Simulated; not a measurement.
# O on Ag(110), shortbridge start, 2x2 cell: work function, bands and core levels, part 2 of 4

What would XPS and UPS show for O on Ag(110), shortbridge start, 2x2 cell? Spin–orbit coupling is left out of the bands throughout.

DFT, PBE, plane-wave PAW, scalar-relativistic; PAW set soft_1.

So far, work function, upper face (eV): step 2 (the clean face) 4.22.

### Step 3. Relaxing the atoms

System of this step: Ag20O3. The cell holds 23 atoms: 3 O and 20 Ag. Cell: a = 8.300 Å, b = 5.869 Å, c = 22.319 Å, α = 90.0°, β = 90.0°, γ = 90.0°. It derives from Ag. How the cell was made: adsorbate; added: O; site: shortbridge; coverage 0.75 monolayer; cell: 2x2; on one face. Regions: ad, 3 atoms (3 O); L1, 4 atoms (4 Ag); L2, 4 atoms (4 Ag); L3, 4 atoms (4 Ag); rest, 8 atoms (8 Ag). Vacuum lies along c.

Levels and vacuum steps follow bond lengths, so the atoms are relaxed first. 12 atoms are held to stand for the bulk. A dipole correction cancels the field between unlike faces.

The input, input.yaml:

```yaml
crystal:
  lattice:
    - [8.3, 0.0, 0.0]
    - [0.0, 5.8689862838, 0.0]
    - [0.0, 0.0, 22.3189862838]
  atoms:
    - { symbol: O, position: [0.0003466, 0.25, 0.663963233] }
    - { symbol: O, position: [0.501355382, 0.75, 0.663963233] }
    - { symbol: O, position: [0.002019398, 0.75, 0.663963233] }
    - { symbol: Ag, position: [0.0, 0.0, 0.598996124] }
    - { symbol: Ag, position: [0.5, 0.0, 0.598996124] }
    - { symbol: Ag, position: [0.0, 0.5, 0.598996124] }
    - { symbol: Ag, position: [0.5, 0.5, 0.598996124] }
    - { symbol: Ag, position: [0.25, 0.25, 0.533256285] }
    - { symbol: Ag, position: [0.75, 0.25, 0.533256285] }
    - { symbol: Ag, position: [0.25, 0.75, 0.533256285] }
    - { symbol: Ag, position: [0.75, 0.75, 0.533256285] }
    - { symbol: Ag, position: [0.0, 0.0, 0.467516446] }
    - { symbol: Ag, position: [0.5, 0.0, 0.467516446] }
    - { symbol: Ag, position: [0.0, 0.5, 0.467516446] }
    - { symbol: Ag, position: [0.5, 0.5, 0.467516446] }
    - { symbol: Ag, position: [0.25, 0.25, 0.401776607] }
    - { symbol: Ag, position: [0.75, 0.25, 0.401776607] }
    - { symbol: Ag, position: [0.25, 0.75, 0.401776607] }
    - { symbol: Ag, position: [0.75, 0.75, 0.401776607] }
    - { symbol: Ag, position: [0.0, 0.0, 0.336036767] }
    - { symbol: Ag, position: [0.5, 0.0, 0.336036767] }
    - { symbol: Ag, position: [0.0, 0.5, 0.336036767] }
    - { symbol: Ag, position: [0.5, 0.5, 0.336036767] }
kpoints:
  mp_grid: { grid: [4, 6, 1] }
scf:
  occupations: { method: fermi_dirac, width: 0.05 }
  n_extra_bands: 17
hamiltonian:
  xc: pbe
  pseudopotentials: { kind: paw, paw: { folder: soft_1 } }
output:
  forces: true
  write_potential: true
  volumetric_format: []
efield:
  axis: 3
  dipole_correction: true
relax:
  f_tol: 0.03
  max_steps: 45
  constraints: [{ sites: [11, 12, 13, 14, 15, 16, 17, 18, 19, 20, 21, 22] }]
```

On the command line:

```
dft run input.yaml --threads 8 --pin off --max-ram 40960MiB --backend cuda --events-out ev --progress --plain --runs-dir out
```

Numbers of over 12 decimals in the logs are rounded to 6 here.

The log of the run:

```text
[...]
concurrent solve slots: 6 of 8 are kept, ahead of what memory takes: no pass of the eigensolver takes more rounds on 6
[...]
Crystal: 23 atoms, lattice volume = 1087.216 Å³
Basis set: ecut = 420 eV, 21191 PW (Γ), exchange–correlation on 120×80×300 points (8 copies of the dense FFT grid, shifted against one another)
Bands: 216, of which v1, the nominal top of the filled ones, is band 199 counted from 1 (198 counted from 0)
Symmetry: 2 space group operations
[...]
k-points: 12 of 24 (time reversal used)
[...]
SCF iter   1: F=—  HF=-153516.210298 eV  |F-HF|=—  |Δ(HF+E_count)|=         —  Δρ=6.74e-2  dr2=1.16e2  ethr=3.10e-3  p=-0.000 e·Å  D=-1.67e-8 V/Å  ΔV_dip=0.00 eV  dr2_dipole=3.18e1  V_vac-E_F(+/−)=5.26/5.26 eV  ⟨swp⟩=6.5  Hψ=10213  notcnv=0  defer=17
[...]
SCF iter   2: F=—  HF=-153548.024962 eV  |F-HF|=—  |Δ(HF+E_count)|=    3.18e1  Δρ=1.60e-1  dr2=1.04e3  ethr=3.10e-3  p=-1.764 e·Å  D=-2.94e-1 V/Å  ΔV_dip=6.55 eV  dr2_dipole=3.84e2  V_vac-E_F(+/−)=8.44/1.89 eV  ⟨swp⟩=4.6  Hψ=7412  notcnv=0  defer=67  recentre
[...]
SCF iter  12: F=-153499.916032 eV  HF=-153499.916048 eV  |F-HF|=1.59e-5  |Δ(HF+E_count)|=   2.09e-5  Δρ=2.93e-5  dr2=1.89e-5  ethr=5.65e-9  p=-0.963 e·Å  D=-1.60e-1 V/Å  ΔV_dip=3.58 eV  dr2_dipole=3.20e-6  V_vac-E_F(+/−)=7.75/4.17 eV  ⟨swp⟩=12.7  Hψ=30135  notcnv=0
SCF 1 converged in 12 iterations: F = -153499.916032 eV  dr2 = 1.89e-5
[...]
relax step   1: F+E_penalty+E_count = -153499.91603221 eV  Δ(F+E_penalty+E_count) = +0.000e0 eV  max|allowed force component| = 1.274e0 eV/Å  Δτ_max = 0.0000 Å  (12 SCF iters, dr2 threshold 2.25e-5 eV, accepted)
[...]
SCF 2 converged in 7 iterations: F = -153500.154406 eV  dr2 = 2.52e-5
[...]
relax step   4: F+E_penalty+E_count = -153500.21717395 eV  Δ(F+E_penalty+E_count) = -5.108e-3 eV  max|allowed force component| = 5.956e-2 eV/Å  Δτ_max = 0.0627 Å  (7 SCF iters, dr2 threshold 1.32e-6 eV, accepted)
[...]
SCF 7 converged in 5 iterations: F = -153500.424016 eV  dr2 = 2.34e-5
[...]
relax step   9: F+E_penalty+E_count = -153500.73330902 eV  Δ(F+E_penalty+E_count) = -1.605e-1 eV  max|allowed force component| = 4.271e-1 eV/Å  Δτ_max = 0.1987 Å  (5 SCF iters, dr2 threshold 1.00e-4 eV, accepted)
[... from here on, the SCF cycles and remarks between the steps are left out ...]
relax step  14: F+E_penalty+E_count = -153501.39237663 eV  Δ(F+E_penalty+E_count) = -1.262e-1 eV  max|allowed force component| = 2.417e-1 eV/Å  Δτ_max = 0.1950 Å  (7 SCF iters, dr2 threshold 1.00e-4 eV, accepted)
relax step  19: F+E_penalty+E_count = -153501.92283097 eV  Δ(F+E_penalty+E_count) = -1.213e-1 eV  max|allowed force component| = 3.437e-1 eV/Å  Δτ_max = 0.2000 Å  (8 SCF iters, dr2 threshold 1.51e-5 eV, accepted)
relax step  24: F+E_penalty+E_count = -153502.39452590 eV  Δ(F+E_penalty+E_count) = -6.738e-3 eV  max|allowed force component| = 5.803e-2 eV/Å  Δτ_max = 0.0669 Å  (7 SCF iters, dr2 threshold 4.28e-6 eV, accepted)
relax step  29: F+E_penalty+E_count = -153502.55026101 eV  Δ(F+E_penalty+E_count) = -6.305e-2 eV  max|allowed force component| = 3.375e-1 eV/Å  Δτ_max = 0.1917 Å  (7 SCF iters, dr2 threshold 6.79e-5 eV, accepted)
relax step  30: F+E_penalty+E_count = -153502.62176057 eV  Δ(F+E_penalty+E_count) = -7.150e-2 eV  max|allowed force component| = 3.777e-1 eV/Å  Δτ_max = 0.1952 Å  (7 SCF iters, dr2 threshold 1.00e-4 eV, accepted)
relax step  31: F+E_penalty+E_count = -153502.70341971 eV  Δ(F+E_penalty+E_count) = -8.166e-2 eV  max|allowed force component| = 3.767e-1 eV/Å  Δτ_max = 0.1950 Å  (7 SCF iters, dr2 threshold 1.00e-4 eV, accepted)
relax step  32: F+E_penalty+E_count = -153502.77682721 eV  Δ(F+E_penalty+E_count) = -7.341e-2 eV  max|allowed force component| = 2.554e-1 eV/Å  Δτ_max = 0.1950 Å  (6 SCF iters, dr2 threshold 1.00e-4 eV, accepted)
relax step  33: F+E_penalty+E_count = -153502.80939095 eV  Δ(F+E_penalty+E_count) = -3.256e-2 eV  max|allowed force component| = 2.274e-1 eV/Å  Δτ_max = 0.1936 Å  (7 SCF iters, dr2 threshold 3.00e-5 eV, accepted)
relax step  34: F+E_penalty+E_count = -153502.82173427 eV  Δ(F+E_penalty+E_count) = -1.234e-2 eV  max|allowed force component| = 9.416e-2 eV/Å  Δτ_max = 0.1187 Å  (6 SCF iters, dr2 threshold 2.38e-5 eV, accepted)
[...]
SCF iter   2: F=—  HF=-153502.815362 eV  |F-HF|=—  |Δ(HF+E_count)|=   2.38e-3  Δρ=7.15e-4  dr2=7.09e-3  ethr=4.22e-6  p=-0.251 e·Å  D=-4.18e-2 V/Å  ΔV_dip=0.93 eV  dr2_dipole=1.95e-5  V_vac-E_F(+/−)=5.13/4.20 eV  ⟨swp⟩=2.8  Hψ=5047  notcnv=0  defer=82
[...]
SCF iter   6: F=-153502.821927 eV  HF=-153502.821926 eV  |F-HF|=3.84e-7  |Δ(HF+E_count)|=   9.82e-7  Δρ=4.67e-6  dr2=3.82e-7  ethr=3.82e-10  p=-0.249 e·Å  D=-4.14e-2 V/Å  ΔV_dip=0.92 eV  dr2_dipole=6.03e-8  V_vac-E_F(+/−)=5.12/4.20 eV  ⟨swp⟩=12.3  Hψ=30755  notcnv=0
SCF 35 converged in 6 iterations: F = -153502.821927 eV  dr2 = 3.82e-7
relax step  35: F+E_penalty+E_count = -153502.82192686 eV  Δ(F+E_penalty+E_count) = -1.926e-4 eV  max|allowed force component| = 6.514e-2 eV/Å  Δτ_max = 0.0617 Å  (6 SCF iters, dr2 threshold 1.52e-6 eV, accepted)
[...]
SCF iter   1: F=—  HF=-153502.815821 eV  |F-HF|=—  |Δ(HF+E_count)|=         —  Δρ=9.32e-4  dr2=6.70e-3  ethr=2.03e-5  p=-0.249 e·Å  D=-4.14e-2 V/Å  ΔV_dip=0.92 eV  dr2_dipole=1.50e-6  V_vac-E_F(+/−)=5.12/4.20 eV  ⟨swp⟩=3.0  Hψ=5251  notcnv=0  defer=82
[...]
```

Run time: 44 s. Hardware: 1 × NVIDIA GB200 with 8 threads of Arm Neoverse V2, shared host; peak memory 1.8 GiB.

Relaxation path (22 of 38):

| step | energy less that of the first step (eV) | largest force component (eV/Å) |
| --- | --- | --- |
| 1 | 0.0000 | 1.2740 |
| 3 | -0.2960 | 0.1453 |
| 5 | -0.3239 | 0.3758 |
| 6 | -0.3932 | 0.3762 |
| 8 | -0.6567 | 0.4978 |
| 10 | -0.9488 | 0.2626 |
| 12 | -1.1951 | 0.5137 |
| 13 | -1.3502 | 0.6414 |
| 15 | -1.5904 | 0.2769 |
| 17 | -1.8042 | 0.3831 |
| 19 | -2.0068 | 0.3437 |
| 20 | -2.2099 | 0.6260 |
| 22 | -2.3288 | 1.0787 |
| 24 | -2.4785 | 0.0580 |
| 26 | -2.4931 | 0.0985 |
| 27 | -2.5228 | 0.1775 |
| 29 | -2.6342 | 0.3375 |
| 31 | -2.7874 | 0.3767 |
| 33 | -2.8934 | 0.2274 |
| 34 | -2.9057 | 0.0942 |
| 36 | -2.9070 | 0.0612 |
| 38 | -2.9075 | 0.0038 |

Relaxation step 22 was tried and not accepted.

The run keeps the 2 symmetry operations that it works with, so distortions that break them were not tested.

The atoms that moved most (Å):

| atom | dx | dy | dz | length |
| --- | --- | --- | --- | --- |
| O3 | 0.151 | 0.000 | -2.643 | 2.648 |
| O2 | 1.631 | 0.000 | -0.477 | 1.700 |
| Ag4 | -0.988 | 0.011 | 0.690 | 1.205 |
| Ag6 | -0.988 | -0.011 | 0.690 | 1.205 |
| O1 | 0.453 | 0.000 | -0.998 | 1.096 |
| Ag8 | -0.048 | 0.000 | 0.352 | 0.355 |
| Ag10 | 0.235 | 0.000 | 0.085 | 0.250 |
| Ag5 | 0.140 | 0.055 | 0.047 | 0.158 |

The relaxed structure:

```cif
data_structure
_symmetry_space_group_name_H-M 'P 1'
_symmetry_Int_Tables_number 1
_cell_length_a 8.3000
_cell_length_b 5.8690
_cell_length_c 22.3190
_cell_angle_alpha 90.000
_cell_angle_beta 90.000
_cell_angle_gamma 90.000
_cell_volume 1087.22
loop_
_atom_site_label
_atom_site_type_symbol
_atom_site_fract_x
_atom_site_fract_y
_atom_site_fract_z
_atom_site_occupancy
O1 O 0.05490 0.25000 0.61925 1
O2 O 0.69788 0.75000 0.64257 1
O3 O 0.02026 0.75000 0.54552 1
Ag4 Ag 0.88100 0.00192 0.62990 1
Ag5 Ag 0.51688 0.00937 0.60108 1
Ag6 Ag 0.88100 0.49808 0.62990 1
Ag7 Ag 0.51688 0.49063 0.60108 1
Ag8 Ag 0.24426 0.25000 0.54902 1
Ag9 Ag 0.75091 0.25000 0.53037 1
Ag10 Ag 0.27834 0.75000 0.53706 1
Ag11 Ag 0.74132 0.75000 0.52728 1
Ag12 Ag 0.00000 0.00000 0.46752 1
Ag13 Ag 0.50000 0.00000 0.46752 1
Ag14 Ag 0.00000 0.50000 0.46752 1
Ag15 Ag 0.50000 0.50000 0.46752 1
Ag16 Ag 0.25000 0.25000 0.40178 1
Ag17 Ag 0.75000 0.25000 0.40178 1
Ag18 Ag 0.25000 0.75000 0.40178 1
Ag19 Ag 0.75000 0.75000 0.40178 1
Ag20 Ag 0.00000 0.00000 0.33604 1
Ag21 Ag 0.50000 0.00000 0.33604 1
Ag22 Ag 0.00000 0.50000 0.33604 1
Ag23 Ag 0.50000 0.50000 0.33604 1
```

Numbers from this step:

```
free energy               : -153502.8235 eV
energy at zero smearing   : -153502.7928 eV
smearing term TS          : 0.06149 eV
Fermi energy              : 2.372 eV
symmetry operations       : 2
work function, upper face : 5.110 eV
work function, lower face : 4.196 eV
```

The relaxation ends 126 meV an atom lower, with a largest force component of 0.0038 eV/Å on the free atoms. For the work function, upper face, step 2 gave 4.22 eV; this run, with 23 atoms, gives 5.11 eV (+21 %).

### Step 4. Bands by layer

The main run: bands along the zone's path, each state's share in the top and middle regions, the DOS and the planar potential. The cell holds 4 small cells, so the bands are unfolded.

The input, input.yaml:

```yaml
crystal:
  lattice:
    - [8.3, 0.0, 0.0]
    - [0.0, 5.8689862838, 0.0]
    - [0.0, 0.0, 22.3189862838]
  atoms:
    - { symbol: O, position: [0.0548968945, 0.25, 0.6192486832] }
    - { symbol: O, position: [0.697876932, 0.75, 0.6425731367] }
    - { symbol: O, position: [0.0202597568, 0.75, 0.545521969] }
    - { symbol: Ag, position: [-0.1190047058, 0.0019240127, 0.6298983799] }
    - { symbol: Ag, position: [0.516875808, 0.0093656085, 0.6010844412] }
    - { symbol: Ag, position: [-0.1190047058, 0.4980759873, 0.6298983799] }
    - { symbol: Ag, position: [0.516875808, 0.4906343915, 0.6010844412] }
    - { symbol: Ag, position: [0.2442583104, 0.25, 0.5490175811] }
    - { symbol: Ag, position: [0.7509072125, 0.25, 0.5303707052] }
    - { symbol: Ag, position: [0.2783428801, 0.75, 0.5370585953] }
    - { symbol: Ag, position: [0.7413245734, 0.75, 0.5272809207] }
    - { symbol: Ag, position: [0.0, 0.0, 0.467516446] }
    - { symbol: Ag, position: [0.5, 0.0, 0.467516446] }
    - { symbol: Ag, position: [0.0, 0.5, 0.467516446] }
    - { symbol: Ag, position: [0.5, 0.5, 0.467516446] }
    - { symbol: Ag, position: [0.25, 0.25, 0.401776607] }
    - { symbol: Ag, position: [0.75, 0.25, 0.401776607] }
    - { symbol: Ag, position: [0.25, 0.75, 0.401776607] }
    - { symbol: Ag, position: [0.75, 0.75, 0.401776607] }
    - { symbol: Ag, position: [0.0, 0.0, 0.336036767] }
    - { symbol: Ag, position: [0.5, 0.0, 0.336036767] }
    - { symbol: Ag, position: [0.0, 0.5, 0.336036767] }
    - { symbol: Ag, position: [0.5, 0.5, 0.336036767] }
kpoints:
  mp_grid: { grid: [6, 6, 1] }
scf:
  occupations: { method: fermi_dirac, width: 0.05 }
  n_extra_bands: 26
hamiltonian:
  xc: pbe
  pseudopotentials: { kind: paw, paw: { folder: soft_1 } }
output:
  forces: true
  write_potential: true
  volumetric_format: []
  dos:
    projected:
      site_lists:
        adsorbate: [0, 1, 2]
        layer_1: [3, 4, 5, 6]
        layer_2: [7, 8, 9, 10]
        layer_3: [11, 12, 13, 14]
        other_layers: [15, 16, 17, 18, 19, 20, 21, 22]
    de: 0.05
    e_range: [-30, 12]
    method: { smearing: { sigma: 0.15, scheme: gaussian } }
  eigenstates:
    kpoints:
      - [0.0, 0.0, 0.0]
      - [-0.125, 0.0, 0.0]
      - [-0.25, 0.0, 0.0]
      - [-0.375, 0.0, 0.0]
      - [0.5, 0.0, 0.0]
      - [0.375, 0.0, 0.0]
      # [... 9 more points ...]
      - [0.0, -0.2, 0.0]
      - [0.0, -0.1, 0.0]
    e_range: [-8.0, 4.0]
    unfold:
      supercell_matrix: [[2, 0, 0], [0, 2, 0], [0, 0, 1]]
      layers:
        axis: 3
        edges: [0.156817, 0.433873, 0.433973, 0.556828, 0.57505, 0.821791]
efield:
  axis: 3
  dipole_correction: true
```

The log of the run:

```text
[...]
Crystal: 23 atoms, lattice volume = 1087.216 Å³
Basis set: ecut = 420 eV, 21191 PW (Γ), exchange–correlation on 120×80×300 points (8 copies of the dense FFT grid, shifted against one another)
Bands: 225, of which v1, the nominal top of the filled ones, is band 199 counted from 1 (198 counted from 0)
Symmetry: 2 space group operations
[...]
k-points: 16 of 36 (time reversal used)
[...]
SCF iter   1: F=—  HF=-153514.866947 eV  |F-HF|=—  |Δ(HF+E_count)|=         —  Δρ=5.96e-2  dr2=6.06e1  ethr=3.10e-3  p=0.000 e·Å  D=1.22e-6 V/Å  ΔV_dip=-0.00 eV  dr2_dipole=5.52e0  V_vac-E_F(+/−)=5.01/5.01 eV  ⟨swp⟩=6.2  Hψ=13873  notcnv=0  defer=86
[...]
SCF iter   6: F=—  HF=-153502.808663 eV  |F-HF|=—  |Δ(HF+E_count)|=   1.29e-1  Δρ=1.24e-3  dr2=1.49e-2  ethr=3.57e-4  p=-0.233 e·Å  D=-3.88e-2 V/Å  ΔV_dip=0.87 eV  dr2_dipole=2.56e-4  V_vac-E_F(+/−)=5.08/4.22 eV  ⟨swp⟩=2.8  Hψ=4631  notcnv=0  defer=253
[...]
SCF iter  11: F=—  HF=-153502.807654 eV  |F-HF|=—  |Δ(HF+E_count)|=   8.86e-3  Δρ=1.64e-5  dr2=7.93e-6  ethr=6.83e-9  p=-0.247 e·Å  D=-4.12e-2 V/Å  ΔV_dip=0.92 eV  dr2_dipole=1.08e-6  V_vac-E_F(+/−)=5.11/4.19 eV  ⟨swp⟩=2.0  Hψ=5307  notcnv=0  defer=248
[...]
SCF 1 converged in 13 iterations: F = -153502.807659 eV  dr2 = 3.67e-8
[...]
SCF converged after 13 iterations
[...]
```

It took 9.3 s on 1 × NVIDIA GB200 with 8 threads; peak memory 4 GiB.

The column dr2 measures how far the density is from self-consistency, as an energy; F and HF (Harris–Foulkes) agree once it is small.

Numbers from this step:

```yaml
free_energy: -153502.8077 eV
energy_at_zero_smearing: -153502.7720 eV
smearing_term_ts: 0.07140 eV
fermi_energy: 2.382 eV
dos_at_the_fermi_level: 8.541 states/eV/cell
work_function_upper_face: 5.112 eV
work_function_lower_face: 4.193 eV
```

A(k,E), total over k along the path and E. Zero: Fermi level.

Ten even steps from '0' (0.1 eV⁻¹) to '9' (9.9 eV⁻¹), each cell a mean:
```
0001000000000000100011100000011000100
1110010000000000001111000110000100011
0110000000000000011000001111000011000
0000100000000000010001111101100001100
1000000000000000002222110000110000111
1111110000000000001111100000011100011
1111011111000111110000000000012111111
1111100011111111110000000000111222111
1111111111111111111111111111111121121
2221111111111111211111111111111112222
4433333333332334344444433443222222344
9998887777777789999998888889876556799
8889988888899998777788776666788789988
7777888888888876555556776666678998777
8888888888887665555555567777789999888
6555455666777666666665566777888888766
4444444444456765444445555555555665544
4444444433333345566655544444333223444
2222211111111000111111111111000000112
0000011111100000000000000000000000000
0000000000000000000000000000000000000
0000000000000000000000000000000000000
```
Columns: k along the path (Å⁻¹) from 0 to 3.66 (not evenly spaced); rows upwards: E (eV) from -7.7 to 2.24.

A(k,E), top over k along the path and E. Zero: Fermi level.

Ten even steps from '_' (0.03 eV⁻¹) to '@' (2.30 eV⁻¹), each cell a mean:
```
__________________........________________________________________....____
....______............______________....____________..________________....
__....______....__..______________________________________________________
______..__..____....______________________..______________________________
________..______________________..________......__________________________
..::::::::::::::....................::::::::::::::........................
::::::::::::::::::::::::::::::::::::....................::::::::::::::::::
....................::----------::......................::------==--::....
----::::::::::::::::::::::::::::::::::::::::::::::::::::::::::::::::------
----------------------::::::::::------------------======----::::::::------
++**++++++++++++++++====----======++******************++====------====++++
@@@@@@@@@@@@@@@@@@@@@@%%%%%%@@@@@@@@@@@@@@@@@@@@@@@@@@@@@@@@%%%%%%%%@@@@@@
##############%%%%####%%%%%%%%##****++********************##%%%%%%%%######
**************##############**++++++++++++++++++++++++++++****########****
========++++++++++++++******++++++====================++++++******++++====
--------------------==================================================----
------------------------======------------------------------======--------
----------------------::::::::::--------------------------::::::::--------
....................________________________..........______________......
__________________________________________________________________________
__________________________________________________________________________
__________________________________________________________________________
```
Columns: k along the path (Å⁻¹) from 0 to 3.66 (not evenly spaced); rows upwards: E (eV) from -7.7 to 2.24.

A(k,E), middle over k along the path and E. Zero: Fermi level.

Values in eV⁻¹, 12 rows by 16 columns, each cell a mean:
```
0.26 0.25 0.26 0.18 0.17 0.20 0.17 0.36 0.51 0.41 0.30 0.30 0.25 0.39 0.22 0.27
0.26 0.24 0.28 0.22 0.19 0.16 0.20 0.33 0.26 0.29 0.53 0.57 0.25 0.28 0.34 0.20
0.33 0.26 0.19 0.19 0.20 0.21 0.22 0.44 0.68 0.63 0.35 0.30 0.50 0.23 0.31 0.44
0.35 0.37 0.34 0.33 0.32 0.31 0.36 0.42 0.40 0.30 0.30 0.31 0.45 0.54 0.36 0.31
0.54 0.59 0.50 0.42 0.42 0.45 0.47 0.58 0.57 0.58 0.47 0.41 0.46 0.64 0.63 0.53
1.13 0.98 0.92 0.97 0.93 0.90 1.13 1.27 1.21 1.08 1.03 1.02 0.81 0.72 0.96 1.12
2.97 2.89 2.69 2.53 2.57 2.70 3.03 2.94 2.91 2.79 2.68 2.66 2.72 2.34 2.52 2.94
2.77 2.96 3.20 3.16 3.00 2.82 2.23 1.87 1.88 2.22 2.26 2.11 2.33 3.06 2.91 2.75
2.59 2.33 2.23 2.49 2.70 2.66 2.34 2.24 2.13 1.94 2.29 2.75 2.93 3.06 3.06 2.71
1.78 1.79 1.69 1.55 1.55 1.90 2.20 2.17 2.20 2.26 2.05 1.82 1.73 1.64 1.71 1.78
0.41 0.54 0.66 0.66 0.61 0.31 0.21 0.26 0.28 0.28 0.28 0.27 0.22 0.18 0.24 0.37
0.08 0.09 0.10 0.12 0.10 0.07 0.07 0.07 0.07 0.07 0.07 0.07 0.07 0.06 0.07 0.08
```
Columns: k along the path (Å⁻¹) from 0 to 3.66 (not evenly spaced); rows upwards: E (eV) from -7.7 to 2.24.

(Part 2 of 4 ends here.)

[Logs are printed without paths, hosts, clocks, repeated set-up lines and the standing remarks that a program may print on its own settings, such as how far it seeks lower states.]

[Hosts, paths, dates, database ids (printed as entryN), source tags and the programs' standing remarks are cut or masked in the printed files.]

[Maps of the electrostatic potential energy from the program leave out the sawtooth potential of an applied field or a dipole correction, so their vacuum need not be flat; work functions include it.]
